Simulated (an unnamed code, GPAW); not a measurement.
# tetragonal PbO monolayer: dipole along the normal against field, fitted and tested on a withheld row

System: tetragonal PbO monolayer, 2 Pb and 2 O in the cell. Cell as run: a = 4.049, b = 4.049, c = 16.390 Å, angles 90.0, 90.0, 90.0°, 4 atoms.

Method: unnamed-code plane waves; layer without images along its normal, relaxation of atoms and in-plane cell; induced dipole against applied field (GPAW 26.7.0 and the unnamed code). Settings shared by all rows: cutoff 500 eV. The levels nearest the Fermi level on the mesh lie 2.50 eV apart, so the slab is gapped there: the smearing puts the Fermi level inside the gap, and from either face the ionisation energy is the work function plus 1.3 eV. Both are Kohn-Sham levels on the mesh, and semilocal gaps are too small, so the affinity tends to come out too large and the ionisation energy too small. The layer's cell and atoms come from the relaxation; spin-orbit coupling and temperature are left out.

The table, with one value held back:

| field (V/Å) | dipole along the normal (e·Å) |
| --- | --- |
| -0.2 | ? |
| -0.1 | -0.0438 |
| -0.05 | -0.0219 |
| 0 | -0.0003 |
| 0.05 | 0.0219 |
| 0.1 | 0.0438 |
| 0.2 | 0.0877 |
| 0.3 | 0.1318 |

Choose a law, fit it, and give the withheld dipole along the normal (field = -0.2 V/Å).

**Law.** In a weak field the induced dipole is proportional to the field, so the points should lie on a straight line whose intercept is the permanent dipole. In symbols, p = c0 + c1 F, with dipole along the normal in e·Å.

**Fit.** Least squares on 7 rows: the means are 0.0714286 for F and 0.0313143 for the value; the sums about the means are Sxx = 0.119286 and Sxy = 0.0523729. So c1 = Sxy/Sxx = 0.439054 and c0 = 0.0313143 − c1 × 0.0714286 = -4.6707e-5.

| field (V/Å) | computed | fit | computed − fit |
| --- | --- | --- | --- |
| -0.1 | -0.0438 | -0.04395 | 0.00015 |
| -0.05 | -0.0219 | -0.02200 | 0.00010 |
| 0 | -0.0003 | -0.00005 | -0.00025 |
| 0.05 | 0.0219 | 0.02191 | -0.00001 |
| 0.1 | 0.0438 | 0.04386 | -0.00006 |
| 0.2 | 0.0877 | 0.08776 | -0.00006 |
| 0.3 | 0.1318 | 0.13167 | 0.00013 |

The slope, 0.439 e Å²/V, is the response of the cell; times 14.40 eV Å it is a polarisability volume α of 6.32 Å³. Over the cell's area of 16.39 Å², 4πα/A = 4.85 Å, which in a slab model is d (1 − 1/ε).

**Prediction.** At field = -0.2 V/Å the law predicts -0.08786 e·Å. The computed value is -0.0877 e·Å, 0.00016 above the prediction (0.2 % of it). The row lies beyond the fitted rows, so this is an extrapolation. The miss is about equal to the rms residual of the fit, 0.00013.

Wall times in the study that this comes from, which may hold more runs than are used here (GPAW, whole script, PBE, PbO, 4 atoms, k-mesh 7×7, cutoff 500 eV): 8 runs, 22 to 49 s each, on 1 thread of AMD EPYC 9R14 (Zen 4), shared host.

[Hosts, paths, dates, database ids (printed as entryN), source tags and the programs' standing remarks are cut or masked in the printed files.]
